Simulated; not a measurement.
# PbS (model cell, started as NiAs type), mode at q = (0, -0.5, 0) of 64.8i cm⁻¹, pattern of space group no. 62: energy from the parent against largest atomic shift, fitted and tested on a withheld row

System: PbS (model cell, started as NiAs type), mode at q = (0, -0.5, 0) of 64.8i cm⁻¹, pattern of space group no. 62, 4 Pb and 4 S in the cell. Cell as run: a = 4.068, b = 7.047, c = 7.269 Å, angles 90.0, 90.0, 90.0°, 8 atoms. From the study “PbS (model cell, started as NiAs type): following an unstable mode”.

Method: DFT PBEsol, scalar-relativistic, plane waves, PAW. Settings shared by all rows: cutoff 420 eV, Methfessel-Paxton occupations, smearing width 0.15 eV. Each path keeps the symmetry of its pattern, so a lower phase may lie along a pattern not tried. Spin-orbit coupling is left out, which can matter for the heavy elements here. The starting cell was built on a prototype and not taken from a measurement, so the phase need not exist.

Results; the value marked ? is withheld:

```csv
largest atomic shift (Å),energy from the parent (meV/atom)
0,0.00
0.04,-0.21
0.08,-0.71
0.14,?
0.22,0.03
0.32,10.64
```

Q: What energy from the parent should the row at largest atomic shift = 0.14 Å hold? Fit a suitable law to the other rows.

**Law.** Measured from the parent, where it is zero, the energy is expanded in even powers of the amplitude, as for a mode whose two signs are alike. In symbols, E = c2 u² + c4 u⁴ + c6 u⁶, with energy from the parent in meV/atom.

**Fit.** Least squares on 4 rows gives c2 = -130.818, c4 = 3095.22 and c6 = -7841.76.

```csv
largest atomic shift (Å),computed,fit,computed − fit
0.04,-0.21,-0.201,-0.009
0.08,-0.71,-0.713,0.003
0.22,0.03,0.030,0.000
0.32,10.64,10.640,0.000
```

The quadratic term is negative, so the parent is unstable along this mode; the fit's minimum lies at u = 0.152 Å, 1.47 meV/atom down.

**Prediction.** At largest atomic shift = 0.14 Å the law predicts -1.434 meV/atom. The computed value is -1.39 meV/atom, 0.044 above the prediction. The row lies between fitted rows, so this is an interpolation.

Wall times in the study that this comes from, which may hold more runs than are used here (PBEsol, PbS, cutoff 420 eV), all on 4 threads of Intel Xeon 6975P-C (Granite Rapids), shared host:

| run | atoms | k-mesh | q-mesh | runs | wall time |
| --- | --- | --- | --- | --- | --- |
| SCF | 4 | 6×6×4 | – | 1 | 1.5 s |
| cell relaxation | 4 | 12×12×6 | – | 2 | 3.6 to 7.9 s each |
| DFPT phonons | 4 | 12×12×6 | – | 1 | 41 s |
| DFPT phonons | 4 | 12×12×6 | 2×2×1 | 1 | 71 s |
| SCF | 8 | 8×6×4 | – | 6 | 5 to 5.5 s each |

[Logs are printed without paths, hosts, clocks, repeated set-up lines and the standing remarks that a program may print on its own settings, such as how far it seeks lower states.]

[Hosts, paths, dates, database ids (printed as entryN), source tags and the programs' standing remarks are cut or masked in the printed files.]
